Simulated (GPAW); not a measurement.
# Si/Cu(100): dipole along the normal against field, fitted and tested on a withheld row

System: Si/Cu(100), 4 Cu and 1 Si in the cell. Cell as run: a = 2.553, b = 2.553, c = 21.218 Å, angles 90.0, 90.0, 90.0°, 5 atoms. From the study “Si/Cu(100) in an electric field”.

Method: GPAW, PAW setups; slab in vacuum, relaxation; induced dipole against applied field (GPAW 26.7.0). Settings shared by all rows: cutoff 400 eV. The in-plane lattice was kept as typed, which isn't the functional's own and leaves some strain; spin-orbit coupling and temperature are left out.

Computed values, one withheld:

| field (V/Å) | dipole along the normal (e·Å) |
| --- | --- |
| -0.2 | ? |
| -0.1 | -0.0471 |
| -0.05 | -0.0284 |
| 0 | -0.0097 |
| 0.05 | 0.0091 |
| 0.1 | 0.0277 |
| 0.2 | 0.0653 |
| 0.3 | 0.1030 |

Q: Choose a law, fit it, and give the withheld dipole along the normal (field = -0.2 V/Å).

**Law.** In a weak field the induced dipole is proportional to the field, so the points should lie on a straight line whose intercept is the permanent dipole. In symbols, p = c0 + c1 F, with dipole along the normal in e·Å.

**Fit.** Least squares on 7 rows: the means are 0.0714286 for F and 0.0171286 for the value; the sums about the means are Sxx = 0.119286 and Sxy = 0.0447507. So c1 = Sxy/Sxx = 0.375156 and c0 = 0.0171286 − c1 × 0.0714286 = -0.0096683.

| field (V/Å) | computed | fit | computed − fit |
| --- | --- | --- | --- |
| -0.1 | -0.0471 | -0.04718 | 0.00008 |
| -0.05 | -0.0284 | -0.02843 | 0.00003 |
| 0 | -0.0097 | -0.00967 | -0.00003 |
| 0.05 | 0.0091 | 0.00909 | 0.00001 |
| 0.1 | 0.0277 | 0.02785 | -0.00015 |
| 0.2 | 0.0653 | 0.06536 | -0.00006 |
| 0.3 | 0.1030 | 0.10288 | 0.00012 |

The slope, 0.375 e Å²/V, is the response of the cell; times 14.40 eV Å it is a polarisability volume α of 5.4 Å³. Over the cell's area of 6.516 Å², 4πα/A = 10.4 Å, which in a slab model is d (1 − 1/ε).

**Prediction.** At field = -0.2 V/Å the law predicts -0.08470 e·Å. The computed value is -0.0846 e·Å, 0.00010 above the prediction (0.1 % of it). The row lies beyond the fitted rows, so this is an extrapolation. The miss is about equal to the rms residual of the fit, 0.00008.

Measured cost of this study's runs, whether or not they are used above (GPAW, whole script, PBE, Cu4Si, 5 atoms, k-mesh 12×12, cutoff 400 eV): 8 runs, 1.8 to 9.1 min each, on 1 thread of Arm Neoverse V2, shared host.

[Hosts, paths, dates, database ids (printed as entryN), source tags and the programs' standing remarks are cut or masked in the printed files.]
